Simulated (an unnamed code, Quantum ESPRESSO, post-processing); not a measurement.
# Zr2CO2 MXene, 1 layer against a metal electrode, part 4 of 5

Aim: potential against charge for Zr2CO2 MXene, 1 layer facing a metal electrode, and the capacitance that follows.

Quantum ESPRESSO 7.5; plane-wave DFT, PBE, GBRV ultrasoft pseudopotentials; geometry by the unnamed code with PAW datasets.

So far. Step 6 (SCF with pw.x: charge 0.0141 e): The electrode's potential over the Fermi level goes from 4.897 to 6.634 eV, the far face's from 4.898 to 5.367 eV. The neutral sheet has a gap, in which the smearing places the Fermi level. Step 7 (Self-consistent run: charge 0.0281 e): The electrode's potential over the Fermi level goes from 6.634 to 7.963 eV, the far face's from 5.367 to 5.433 eV.

## (8) Ground state: charge 0.0562 e

Contents of q5.in:

```
&control
  prefix = 'q5'
  outdir = './out'
  pseudo_dir = './pseudo'
  calculation = 'scf'
  tprnfor = .true.
/
&system
  ibrav = 0
  nat = 5
  ntyp = 3
  ecutwfc = 40
  ecutrho = 200
  occupations = 'smearing'
  smearing = 'fd'
  degauss = 0.004
  assume_isolated = 'esm'
  esm_bc = 'bc3'
  tot_charge = 0.0562
/
&electrons
  conv_thr = 1e-08
  mixing_beta = 0.4
  electron_maxstep = 120
  mixing_mode = 'local-TF'
  startingpot = 'file'
/
ATOMIC_SPECIES
  O   15.9990  o_pbe_v1.2.uspp.F.UPF
  Zr  91.2240  zr_pbe_v1.uspp.F.UPF
  C   12.0110  c_pbe_v1.2.uspp.F.UPF
CELL_PARAMETERS angstrom
  3.30647188254112 0.00000000000000 0.00000000000000
  -1.65323594127056 2.86348864717957 0.00000000000000
  0.00000000000000 0.00000000000000 20.95294679560000
ATOMIC_POSITIONS crystal
  O   0.333333333333 0.666666666667 0.032587951748
  Zr  0.666666666667 0.333333333333 0.076450366550
  C   -0.000000000000 -0.000000000000 0.143177828774
  Zr  0.333333333333 0.666666666667 0.209905515125
  O   0.666666666667 0.333333333333 0.253767951244
K_POINTS automatic
  24 24 1 0 0 0
```

On the command line:

```sh
$ cp -r out/q4.save out/q5.save
$ OMP_NUM_THREADS=1 mpirun -n 4 pw.x -nk 4 -in q5.in > q5.out
```

The program printed:

```text
[banner, memory and clock lines left out]
Program PWSCF v.7.5 starts
[...]
Message from routine setup:
[...]
number of electrons       =        39.94
     number of Kohn-Sham states=           24
     kinetic-energy cutoff     =      40.0000  Ry
     charge density cutoff     =     200.0000  Ry
[...]
number of k points=    61  Fermi-Dirac smearing, width (Ry)=  0.0040
[...]
Dense  grid:    63857 G-vectors     FFT dimensions: (  30,  30, 180)
[...]
The initial density is read from file :
[...]
negative rho (up, down):  1.271E-01 0.000E+00
     Starting wfcs are   38 randomized atomic wfcs
[...]
negative rho (up, down):  1.271E-01 0.000E+00
[...]
estimated scf accuracy    <       0.04576827 Ry
[...]
negative rho (up, down):  1.279E-01 0.000E+00
[...]
estimated scf accuracy    <       0.03221336 Ry
[...]
negative rho (up, down):  1.280E-01 0.000E+00
[...]
estimated scf accuracy    <       0.00481207 Ry
[...]
negative rho (up, down):  1.276E-01 0.000E+00
[...]
estimated scf accuracy    <       0.00542718 Ry
[...]
negative rho (up, down):  1.271E-01 0.000E+00
[...]
estimated scf accuracy    <       0.00075604 Ry
[...]
negative rho (up, down):  1.270E-01 0.000E+00
[...]
estimated scf accuracy    <       0.00874333 Ry
[...]
negative rho (up, down):  1.270E-01 0.000E+00
[...]
estimated scf accuracy    <       0.00507377 Ry
[...]
negative rho (up, down):  1.270E-01 0.000E+00
[...]
estimated scf accuracy    <       0.00117928 Ry
[...]
negative rho (up, down):  1.269E-01 0.000E+00
[...]
estimated scf accuracy    <       0.00072418 Ry
[...]
negative rho (up, down):  1.268E-01 0.000E+00
[...]
estimated scf accuracy    <       0.00030070 Ry
[...]
negative rho (up, down):  1.269E-01 0.000E+00
[...]
estimated scf accuracy    <       0.00007564 Ry
[...]
negative rho (up, down):  1.269E-01 0.000E+00
[...]
estimated scf accuracy    <       0.00011533 Ry
[...]
negative rho (up, down):  1.269E-01 0.000E+00
[...]
estimated scf accuracy    <       0.00008564 Ry
[...]
negative rho (up, down):  1.269E-01 0.000E+00
[...]
estimated scf accuracy    <       0.00013373 Ry
[...]
negative rho (up, down):  1.270E-01 0.000E+00
[...]
estimated scf accuracy    <       0.00001824 Ry
[...]
negative rho (up, down):  1.270E-01 0.000E+00
[...]
estimated scf accuracy    <       0.00005125 Ry
[...]
negative rho (up, down):  1.270E-01 0.000E+00
[...]
estimated scf accuracy    <       0.00004237 Ry
[...]
negative rho (up, down):  1.271E-01 0.000E+00
[...]
estimated scf accuracy    <       0.00002262 Ry
[...]
negative rho (up, down):  1.271E-01 0.000E+00
[...]
estimated scf accuracy    <       0.00001524 Ry
[...]
negative rho (up, down):  1.271E-01 0.000E+00
[...]
estimated scf accuracy    <       0.00001116 Ry
[...]
negative rho (up, down):  1.271E-01 0.000E+00
[...]
estimated scf accuracy    <       0.00000834 Ry
[...]
negative rho (up, down):  1.271E-01 0.000E+00
[...]
estimated scf accuracy    <       0.00000119 Ry
[...]
negative rho (up, down):  1.272E-01 0.000E+00
[...]
estimated scf accuracy    <       0.00000184 Ry
[...]
negative rho (up, down):  1.272E-01 0.000E+00
[...]
estimated scf accuracy    <       0.00000035 Ry
[...]
negative rho (up, down):  1.272E-01 0.000E+00
[...]
estimated scf accuracy    <       0.00000013 Ry
[...]
negative rho (up, down):  1.272E-01 0.000E+00
[...]
estimated scf accuracy    <       0.00000013 Ry
[...]
negative rho (up, down):  1.272E-01 0.000E+00
[...]
estimated scf accuracy    <       0.00000004 Ry
[...]
negative rho (up, down):  1.272E-01 0.000E+00
[...]
estimated scf accuracy    <       0.00000003 Ry
[...]
negative rho (up, down):  1.272E-01 0.000E+00
[...]
the Fermi energy is   -10.6043 ev
!    total energy              =    -274.89015498 Ry
     estimated scf accuracy    <          7.3E-09 Ry
     smearing contrib. (-TS)   =      -0.00021318 Ry
     internal energy E=F+TS    =    -274.88994180 Ry
[...]
one-electron contribution =  -14593.43606880 Ry
     hartree contribution      =    7284.74600554 Ry
     xc contribution           =     -53.84988834 Ry
     ewald contribution        =    7087.65000979 Ry
     convergence has been achieved in  29 iterations
     negative rho (up, down):  1.272E-01 0.000E+00
[...]
Total force =     0.032312     Total SCF correction =     0.000446
[...]
```

Hardware: 4 MPI ranks of Intel Xeon Platinum 8259CL at 2.50GHz (Skylake/Cascade Lake), shared host.

This step gave:

```
Fermi energy                                                   : -10.60 eV
vacuum line at the lower end of the cell, over the Fermi level : 5.525 eV
slope of the potential above                                   : 1.075 eV/Å
vacuum line at the upper end of the cell, over the Fermi level : 10.61 eV
```

The electrode's potential over the Fermi level goes from 7.963 to 10.605 eV, the far face's from 5.433 to 5.525 eV.

Gauss's law asks for a slope of 180.95 q/A = 1.074 eV/Å in the gap; the run gives 1.075.

Each curve counts from the Fermi level of its own run.

The potential energy (potential at -0.0281 e) oscillates, so the rows of the table below give means over windows of 1 Å about each position, cut where the curve ends. Its maxima inside the range that stand out by 2 % of the span (Å: eV): 2.6: -5.53, 3.5: -5.52, 6.9: 3.75. Its minima: 1.6: -26.2, 3.0: -7.85, 4.4: -26.3.

The runs together. Potential energy against z; means over each step:

```tsv
z (Å)	potential at -0.0281 e (eV)	potential at -0.0141 e (eV)	potential at 0 e (eV)	potential at 0.0141 e (eV)	potential at 0.0281 e (eV)	potential at 0.0562 e (eV)
-10	4.45	4.47	4.90	5.37	5.43	5.53
-9	4.45	4.47	4.90	5.37	5.43	5.53
-8	4.45	4.47	4.90	5.37	5.43	5.53
-7	4.45	4.47	4.90	5.37	5.43	5.53
-6	4.45	4.47	4.90	5.37	5.43	5.53
-5	4.45	4.47	4.90	5.37	5.43	5.53
-4	4.45	4.47	4.90	5.37	5.43	5.53
-3	4.45	4.47	4.90	5.37	5.43	5.53
-2	4.45	4.47	4.89	5.36	5.43	5.52
-1	4.34	4.35	4.78	5.25	5.31	5.41
0	0.778	0.796	1.22	1.69	1.76	1.85
1	-15.8	-15.8	-15.3	-14.9	-14.8	-14.7
2	-16.8	-16.7	-16.3	-15.8	-15.8	-15.7
3	-6.67	-6.64	-6.20	-5.74	-5.68	-5.60
4	-16.8	-16.7	-16.3	-15.8	-15.7	-15.6
5	-15.9	-15.8	-15.3	-14.8	-14.7	-14.5
6	0.511	0.657	1.21	1.81	2.01	2.38
7	3.67	4.02	4.78	5.59	5.99	6.78
8	3.27	3.87	4.89	5.96	6.63	7.94
9	2.74	3.61	4.90	6.24	7.17	9.02
10	2.24	3.36	4.90	6.49	7.67	10.0
```

## (9) Potential against charge, and the capacitance

Electrode's potential less the Fermi level against charge of the slab:

```tsv
charge of the slab (1e13 e/cm²)	electrode's potential less the Fermi level (eV)
-2.97	1.95
-1.49	3.21
0.00	4.90
1.49	6.63
2.97	7.96
5.94	10.6
```

Slopes between neighbouring charges; a slope that includes zero charge spans the gap. Table of differential capacitance by charge of the slab:

```tsv
charge of the slab (1e13 e/cm²)	differential capacitance (μF/cm²)
-2.23	1.88
-0.74	1.42
0.74	1.37
2.23	1.78
4.45	1.80
```

## (10) Self-consistent run: between two electrodes with a field of -0.004 Ry/bohr

bc2 puts electrodes at both ends of the cell; esm_efield times the cell length sets the bias between them, and the slab stays neutral.

Contents of bc2.in:

```
&control
  prefix = 'bc2'
  outdir = './out'
  pseudo_dir = './pseudo'
  calculation = 'scf'
  tprnfor = .true.
/
&system
  ibrav = 0
  nat = 5
  ntyp = 3
  ecutwfc = 40
  ecutrho = 200
  occupations = 'smearing'
  smearing = 'fd'
  degauss = 0.004
  assume_isolated = 'esm'
  esm_bc = 'bc2'
  esm_efield = -0.004
/
&electrons
  conv_thr = 1e-07
  mixing_beta = 0.4
  electron_maxstep = 120
  mixing_mode = 'local-TF'
/
ATOMIC_SPECIES
  O   15.9990  o_pbe_v1.2.uspp.F.UPF
  Zr  91.2240  zr_pbe_v1.uspp.F.UPF
  C   12.0110  c_pbe_v1.2.uspp.F.UPF
CELL_PARAMETERS angstrom
  3.30647188254112 0.00000000000000 0.00000000000000
  -1.65323594127056 2.86348864717957 0.00000000000000
  0.00000000000000 0.00000000000000 20.95294679560000
ATOMIC_POSITIONS crystal
  O   0.333333333333 0.666666666667 -0.110589999748
  Zr  0.666666666667 0.333333333333 -0.066727584946
  C   -0.000000000000 -0.000000000000 -0.000000122722
  Zr  0.333333333333 0.666666666667 0.066727563629
  O   0.666666666667 0.333333333333 0.110589999748
K_POINTS automatic
  24 24 1 0 0 0
```

On the command line:

```sh
$ OMP_NUM_THREADS=1 mpirun -n 4 pw.x -nk 4 -in bc2.in > bc2.out
```

The program printed:

```text
[banner, memory and clock lines left out]
Program PWSCF v.7.5 starts
[citation notice left out]

[...]
Message from routine setup:
[...]
bravais-lattice index     =            0
     lattice parameter (alat)  =       6.2483  a.u.
     unit-cell volume          =    1338.7578 (a.u.)^3
     number of atoms/cell      =            5
     number of atomic types    =            3
     number of electrons       =        40.00
     number of Kohn-Sham states=           24
     kinetic-energy cutoff     =      40.0000  Ry
     charge density cutoff     =     200.0000  Ry
     scf convergence threshold =      1.0E-07
     mixing beta               =       0.4000
     number of iterations used =            8  local-TF  mixing
     Exchange-correlation= SLA  PW   PBE  PBE
                           (   1   4   3   4   0   0   0)

     Effective Screening Medium Method
     Boundary Conditions: Metal-Slab-Metal
     total charge in unit cell        =   0.0000
     field strength                   =  -0.0040 Ry/a.u.
     grid points for fit at edges     =        4

[...]
PseudoPot. # 1 for O  read from file:
     ./pseudo/o_pbe_v1.2.uspp.F.UPF
     Pseudo is Ultrasoft + core correction, Zval =  6.0
     Generated by new atomic code, or converted to UPF format
     Using radial grid of  737 points,  5 beta functions with:
                l(1) =   0
                l(2) =   0
                l(3) =   1
                l(4) =   1
                l(5) =   2
     Q(r) pseudized with  8 coefficients,  rinner =    0.900   0.900   0.900
                                                       0.900   0.900

     PseudoPot. # 2 for Zr read from file:
     ./pseudo/zr_pbe_v1.uspp.F.UPF
     Pseudo is Ultrasoft + core correction, Zval = 12.0
     Generated by new atomic code, or converted to UPF format
     Using radial grid of  887 points,  6 beta functions with:
                l(1) =   0
                l(2) =   0
                l(3) =   1
                l(4) =   1
                l(5) =   2
                l(6) =   2
     Q(r) pseudized with  6 coefficients,  rinner =    1.200   1.200   1.200
                                                       1.200   1.200

     PseudoPot. # 3 for C  read from file:
     ./pseudo/c_pbe_v1.2.uspp.F.UPF
     Pseudo is Ultrasoft + core correction, Zval =  4.0
     Generated by new atomic code, or converted to UPF format
     Using radial grid of  721 points,  4 beta functions with:
                l(1) =   0
                l(2) =   0
                l(3) =   1
                l(4) =   1
     Q(r) pseudized with  8 coefficients,  rinner =    1.100   1.100   1.100

     atomic species   valence    mass     pseudopotential
     O                 6.00    15.99900     O ( 1.00)
     Zr               12.00    91.22400     Zr( 1.00)
     C                 4.00    12.01100     C ( 1.00)

      6 Sym. Ops. (no inversion) found

[...]
number of k points=    61  Fermi-Dirac smearing, width (Ry)=  0.0040
[...]
Dense  grid:    63857 G-vectors     FFT dimensions: (  30,  30, 180)

     Smooth grid:    45927 G-vectors     FFT dimensions: (  25,  25, 160)

     Check: negative core charge=   -0.000001

     Initial potential from superposition of free atoms

     starting charge      39.9957, renormalised to      40.0000

     negative rho (up, down):  1.209E-01 0.000E+00
     Starting wfcs are   38 randomized atomic wfcs

     Self-consistent Calculation

     iteration #  1     ecut=    40.00 Ry     beta= 0.40
     Davidson diagonalization with overlap
     ethr =  1.00E-02,  avg # of iterations =  2.0

     negative rho (up, down):  1.202E-01 0.000E+00

     total energy              =    -274.80262387 Ry
     estimated scf accuracy    <       1.94602089 Ry

     iteration #  2     ecut=    40.00 Ry     beta= 0.40
[...]
negative rho (up, down):  1.211E-01 0.000E+00

[...]
total energy              =    -274.38066031 Ry
     estimated scf accuracy    <       0.88286509 Ry

     iteration #  3     ecut=    40.00 Ry     beta= 0.40
[...]
negative rho (up, down):  1.218E-01 0.000E+00

[...]
total energy              =    -274.93146623 Ry
     estimated scf accuracy    <       0.66936348 Ry

     iteration #  4     ecut=    40.00 Ry     beta= 0.40
[...]
negative rho (up, down):  1.253E-01 0.000E+00

[...]
total energy              =    -274.89920980 Ry
     estimated scf accuracy    <       0.26380436 Ry

     iteration #  5     ecut=    40.00 Ry     beta= 0.40
[...]
negative rho (up, down):  1.295E-01 0.000E+00

[...]
total energy              =    -274.90313245 Ry
     estimated scf accuracy    <       0.07402506 Ry

     iteration #  6     ecut=    40.00 Ry     beta= 0.40
[...]
negative rho (up, down):  1.266E-01 0.000E+00

[...]
total energy              =    -274.93473948 Ry
     estimated scf accuracy    <       0.02702207 Ry

[...]
iteration # 26     ecut=    40.00 Ry     beta= 0.40
[...]
negative rho (up, down):  1.274E-01 0.000E+00

[...]
total energy              =    -274.92304584 Ry
     estimated scf accuracy    <       0.00000231 Ry

     iteration # 27     ecut=    40.00 Ry     beta= 0.40
[...]
negative rho (up, down):  1.274E-01 0.000E+00

[...]
total energy              =    -274.92305480 Ry
     estimated scf accuracy    <       0.00000039 Ry

     iteration # 28     ecut=    40.00 Ry     beta= 0.40
[...]
negative rho (up, down):  1.274E-01 0.000E+00

[...]
total energy              =    -274.92304254 Ry
     estimated scf accuracy    <       0.00000208 Ry

     iteration # 29     ecut=    40.00 Ry     beta= 0.40
[...]
negative rho (up, down):  1.275E-01 0.000E+00

[...]
End of self-consistent calculation

          k = 0.0000 0.0000 0.0000 (  5719 PWs)   bands (ev):

   -55.2410 -55.1955 -33.6014 -33.2637 -32.9964 -32.9964 -32.9582 -32.9582
   -24.5658 -24.4638 -16.0332 -11.5977 -11.3397 -11.3397 -11.0181 -11.0181
   -10.5577  -7.5994  -6.4199  -6.4199  -4.5829  -4.5829  -4.1532  -3.1787

          k = 0.0000 0.0481 0.0000 (  5741 PWs)   bands (ev):

   -55.2396 -55.1943 -33.5969 -33.2661 -33.0089 -32.9998 -32.9741 -32.9605
   -24.5545 -24.4550 -16.0356 -11.5886 -11.3318 -11.3225 -11.0318 -11.0054
   -10.5296  -7.5634  -6.5767  -6.4946  -4.5442  -4.4909  -4.1594  -3.1716

[...]
the Fermi energy is    -5.9771 ev

!    total energy              =    -274.92304048 Ry
     estimated scf accuracy    <       0.00000004 Ry
     smearing contrib. (-TS)   =      -0.00000036 Ry
     internal energy E=F+TS    =    -274.92304012 Ry

     The total energy is F=E-TS. E is the sum of the following terms:
     one-electron contribution =   -9580.87963375 Ry
     hartree contribution      =    4784.25370216 Ry
     xc contribution           =     -53.89016615 Ry
     ewald contribution        =    4575.59305762 Ry

     convergence has been achieved in  29 iterations

     negative rho (up, down):  1.275E-01 0.000E+00

     Forces acting on atoms (cartesian axes, Ry/au):

     atom    1 type  1   force =     0.00000000    0.00000000   -0.00277217
     atom    2 type  2   force =     0.00000000    0.00000000    0.00366059
     atom    3 type  3   force =     0.00000000    0.00000000   -0.00181179
     atom    4 type  2   force =    -0.00000000   -0.00000000    0.00268445
     atom    5 type  1   force =     0.00000000    0.00000000   -0.00170445

     Total force =     0.005872     Total SCF correction =     0.000379

[...]
```

Numbers from this step:

```
Fermi energy                                                   : -5.977 eV
slope of the potential below                                   : 0.1401 eV/Å
vacuum line at the lower end of the cell, over the Fermi level : 3.822 eV
slope of the potential above                                   : 0.1401 eV/Å
vacuum line at the upper end of the cell, over the Fermi level : 5.977 eV
```

Electrostatic potential energy of an electron; zero at the Fermi level, which the smearing puts inside the gap. The potential energy, planar mean by z:

z (Å), potential energy, planar mean (eV) and a bar from the least value:
```
    -10.0        3.9 ############################
     -9.5        4.0 ############################
     -9.0        4.0 ############################
     -8.5        4.1 ############################
     -8.0        4.2 ############################
     -7.5        4.2 ############################
     -7.0        4.3 ############################
     -6.5        4.4 #############################
     -6.0        4.4 #############################
     -5.5        4.5 #############################
     -5.0        4.6 #############################
     -4.5        4.6 #############################
     -4.0        4.6 #############################
     -3.5        4.4 #############################
     -3.0        2.5 ###########################
     -2.5       -6.6 ##################
     -2.0      -14.3 ##########
     -1.5      -25.2 
     -1.0      -16.8 ########
     -0.5       -5.2 ###################
      0.0       -7.4 #################
      0.5       -5.2 ###################
      1.0      -16.8 ########
      1.5      -25.2 
      2.0      -14.3 ###########
      2.5       -6.5 ##################
      3.0        2.6 ###########################
      3.5        4.6 #############################
      4.0        5.0 #############################
      4.5        5.1 #############################
      5.0        5.2 #############################
      5.5        5.3 #############################
      6.0        5.3 #############################
      6.5        5.4 ##############################
      7.0        5.5 ##############################
      7.5        5.6 ##############################
      8.0        5.6 ##############################
      8.5        5.7 ##############################
      9.0        5.8 ##############################
      9.5        5.8 ##############################
     10.0        5.9 ##############################
```

The set field of -0.103 V/Å over 21.0 Å is a bias of 2.15 V; the two ends of the cell differ by 2.15 eV. The slope in the vacuum is 0.140 eV/Å in size, more than the set field, because the slab carries little of the drop.

(Continued in part 5 of 5.)

[Logs are printed without paths, hosts, clocks, repeated set-up lines and the standing remarks that a program may print on its own settings, such as how far it seeks lower states.]

[Hosts, paths, dates, database ids (printed as entryN), source tags and the programs' standing remarks are cut or masked in the printed files.]

[Maps of the electrostatic potential energy from the unnamed code leave out the sawtooth potential of an applied field or a dipole correction, so their vacuum need not be flat; planar profiles and work functions include it.]
